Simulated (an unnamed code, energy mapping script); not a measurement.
# GdTe in the rock-salt structure: exchange couplings from total energies, part 2 of 2

How strongly do the moments of GdTe in the rock-salt structure couple under PBEsol+U (1.98 eV)? The plan is to run several orders and fit a Heisenberg model.

PBEsol with U = 1.98 eV on Gd f, ortho-atomic projectors; plane waves, U on orthogonalised atomic orbitals unless named otherwise, collinear spin, no spin–orbit coupling.

So far. Step 8 (Parallel start in cell C (6 atoms)): The run ends ferromagnetic. For each magnetic atom its energy differs from the parallel run of the first cell by 0.63 meV, an error that one common reference would have brought in. Step 9 (Order 6: uncompensated ++−, cell C of 6 atoms): The run ends ferrimagnetic, 14.15 meV a magnetic atom below the parallel order of its cell (energies taken at zero occupation width, not the printed F).

## 10. Run 7 (parallel; cell D, 6 atoms)

This run holds the same structure in another cell (c 10.633 → 9.707 Å, α 90.0 → 102.9°, β 90.0 → 102.9°, γ 120.0 → 90.0°).

input.yaml

```yaml
crystal:
  lattice:
    - [0.0, 3.069465615, 3.069465615]
    - [0.0, 3.069465615, -3.069465615]
    - [-9.208396845, -3.069465615, 0.0]
  atoms:
    - { symbol: Gd, position: [0.0, 0.0, 0.0], spin: 7.0 }
    - { symbol: Gd, position: [0.333333333, 0.333333333, 0.666666667], spin: 7.0 }
    - { symbol: Gd, position: [0.666666667, 0.666666667, 0.333333333], spin: 7.0 }
    - { symbol: Te, position: [0.833333333, 0.833333333, 0.666666667] }
    - { symbol: Te, position: [0.166666667, 0.166666667, 0.333333333] }
    - { symbol: Te, position: [0.5, 0.5, 0.0] }
magnetization:
  spin_polarized: true
kpoints:
  mp_grid: { grid: [8, 8, 8] }
hamiltonian:
  xc: pbesol
  hubbard:
    sites:
      - { species: Gd, l: f, u_eff: 1.98 }
      - { site: 0, l: f, u_eff: 1.98, starting_ns: [{ spin: up, occupation_matrix: gd1_major }, { spin: down, occupation_matrix: gd1_minor }] }
      - { site: 1, l: f, u_eff: 1.98, starting_ns: [{ spin: up, occupation_matrix: gd1_major }, { spin: down, occupation_matrix: gd1_minor }] }
      - { site: 2, l: f, u_eff: 1.98, starting_ns: [{ spin: up, occupation_matrix: gd1_major }, { spin: down, occupation_matrix: gd1_minor }] }
    projectors: ortho-atomic
    occupation_matrices:
      gd1_major:
        matrix:
          - [0.999, 0.0, 0.0, 0.0, 0.0, 0.0, 0.0]
          - [0.0, 0.999, 0.0, 0.0, 0.0, 0.0, 0.0]
          - [0.0, 0.0, 0.999, 0.0, 0.0, 0.0, 0.0]
          - [0.0, 0.0, 0.0, 0.999, 0.0, 0.0, 0.0]
          - [0.0, 0.0, 0.0, 0.0, 0.999, 0.0, 0.0]
          - [0.0, 0.0, 0.0, 0.0, 0.0, 0.999, 0.0]
          - [0.0, 0.0, 0.0, 0.0, 0.0, 0.0, 0.999]
      gd1_minor:
        matrix:
          - [0.028, 0.0, 0.0, 0.0, 0.0, 0.0, 0.0]
          - [0.0, 0.019, 0.0, 0.0, 0.0, -0.007, 0.0]
          - [0.0, 0.0, 0.019, 0.0, 0.0, 0.0, 0.007]
          - [0.0, 0.0, 0.0, 0.013, 0.0, 0.0, 0.0]
          - [0.0, 0.0, 0.0, 0.0, 0.018, 0.0, 0.0]
          - [0.0, -0.007, 0.0, 0.0, 0.0, 0.023, 0.0]
          - [0.0, 0.0, 0.007, 0.0, 0.0, 0.0, 0.023]
scf:
  occupations: { method: fermi_dirac, width: 0.05 }
output:
  eigenvalues: true
```

On the command line:

```sh
dft run input.yaml --threads 4 --pin off --max-ram 8192MiB --backend cpu --events-out ev --progress --plain --runs-dir out
```

Elapsed: 54 s, on 4 threads of Arm Neoverse V2, shared host; peak memory 2.1 GiB; 3.5 min of CPU time.

The run ends ferromagnetic. For each magnetic atom its energy differs from the parallel run of the first cell by 2.37 meV, an error that one common reference would have brought in.

## 11. Uncompensated ++− start in cell D (6 atoms)

This order reverses 5.33 of the 12 neighbours at 4.34 Å and 1.33 of the 6 neighbours at 6.14 Å, counted for an average magnetic atom.

input.yaml, as its differences from that of step 10:

```diff
@@ -8,3 +8,3 @@
     - { symbol: Gd, position: [0.333333333, 0.333333333, 0.666666667], spin: 7.0 }
-    - { symbol: Gd, position: [0.666666667, 0.666666667, 0.333333333], spin: 7.0 }
+    - { symbol: Gd, position: [0.666666667, 0.666666667, 0.333333333], spin: -7.0 }
     - { symbol: Te, position: [0.833333333, 0.833333333, 0.666666667] }
@@ -23,3 +23,3 @@
       - { site: 1, l: f, u_eff: 1.98, starting_ns: [{ spin: up, occupation_matrix: gd1_major }, { spin: down, occupation_matrix: gd1_minor }] }
-      - { site: 2, l: f, u_eff: 1.98, starting_ns: [{ spin: up, occupation_matrix: gd1_major }, { spin: down, occupation_matrix: gd1_minor }] }
+      - { site: 2, l: f, u_eff: 1.98, starting_ns: [{ spin: up, occupation_matrix: gd1_minor }, { spin: down, occupation_matrix: gd1_major }] }
     projectors: ortho-atomic
```

Run time: 56 s. Hardware: 4 threads; peak memory 2.1 GiB.

The run ends ferrimagnetic, 10.27 meV a magnetic atom below the parallel order of its cell (energies taken at zero occupation width, not the printed F).

## 12. From energies to couplings

Each energy difference is a sum of couplings weighted by the pairs that the order reverses. A few near shells are fitted to the differences by least squares. Energies are those extrapolated to zero occupation width, not the free energies F.

The orders that converged (zero: parallel moments in the same cell):

| order | atoms | energy (meV a magnetic atom) | moments (μB) | moments kept as typed | opposed neighbours at 4.34, 6.14 Å |
| --- | --- | --- | --- | --- | --- |
| parallel in cell A | 4 | 0.00 | 6.96 | yes | 0, 0 |
| compensated +− in cell A | 4 | -8.20 | 6.98 | yes | 8, 0 |
| parallel in cell B | 4 | 0.00 | 6.97 | yes | 0, 0 |
| compensated +− in cell B | 4 | -35.54 | 7.05 | yes | 6, 6 |
| parallel in cell C | 6 | 0.00 | 6.99 | yes | 0, 0 |
| uncompensated ++− in cell C | 6 | -14.15 | 7.00 to 7.02 | yes | 4, 4 |
| parallel in cell D | 6 | 0.00 | 6.98 | yes | 0, 0 |
| uncompensated ++− in cell D | 6 | -10.27 | 6.99 to 7.01 | yes | 5.33, 1.33 |

Couplings from the energies, with E = −Σ J e·e over ordered pairs:

| pair | distance (Å) | neighbours | J (meV) |
| --- | --- | --- | --- |
| Gd–Gd | 4.34 | 12 | -0.494 |
| Gd–Gd | 6.14 | 6 | -2.09 |

Adding the shell at 7.52 Å gives -1.6, -2.2 and 0.49 meV.

Limits of this fit: it misses the energies by up to 6.5 meV, so no temperature is drawn; the parallel runs differ by 4.5 meV between cells, so mesh or basis is not converged.

## 13. Outcome

| Quantity | Value |
| --- | --- |
| lowest order tried | compensated +− in cell B |
| largest fitted value, Gd–Gd at 6.14 Å | -2.09 meV |

**Reading.** Of the orders tried, GdTe in the rock-salt structure prefers the order “compensated +− in cell B” under PBEsol+U (1.98 eV), with 6 of 12 neighbours at 4.34 Å and 6 of 6 neighbours at 6.14 Å opposed. The largest fitted coupling is the Gd–Gd pair at 6.14 Å, antiferromagnetic at -2.1 meV, across a ligand at about 180°. The orders also reverse pairs at 7.52 and 8.68 Å, which are not fitted, so the fitted values hold their part too. With 4 differences for 2 couplings the fit misses by 6.5 meV at most, which is not small: farther shells, terms beyond the Heisenberg form or the mesh can cause that. In the fitted orders moments change by up to 1.0 % against the parallel run of the same cell, so their size stays put. Every order is gapless on its mesh at this level. In a metal exchange reaches farther, and a short model of fixed moments is less apt. The fit is in doubt: the parallel runs differ by 4.5 meV between cells, so mesh or basis is not converged. The couplings are then rough, the small ones most of all. The cell was built from a prototype and relaxed; a distortion that needs a larger cell, or another structure that the compound may prefer, is not captured.

[Logs and program files are shortened in this print: banners, set-up blocks, solver, clock and traceback lines can be left out without a mark of their own.]

[Logs are printed without paths, hosts, clocks, repeated set-up lines and the standing remarks that a program may print on its own settings, such as how far it seeks lower states.]

[Hosts, paths, dates, database ids (printed as entryN), source tags and the programs' standing remarks are cut or masked in the printed files.]

[Where a cell is said to come from a database of computed structures, the database is the Materials Project.]
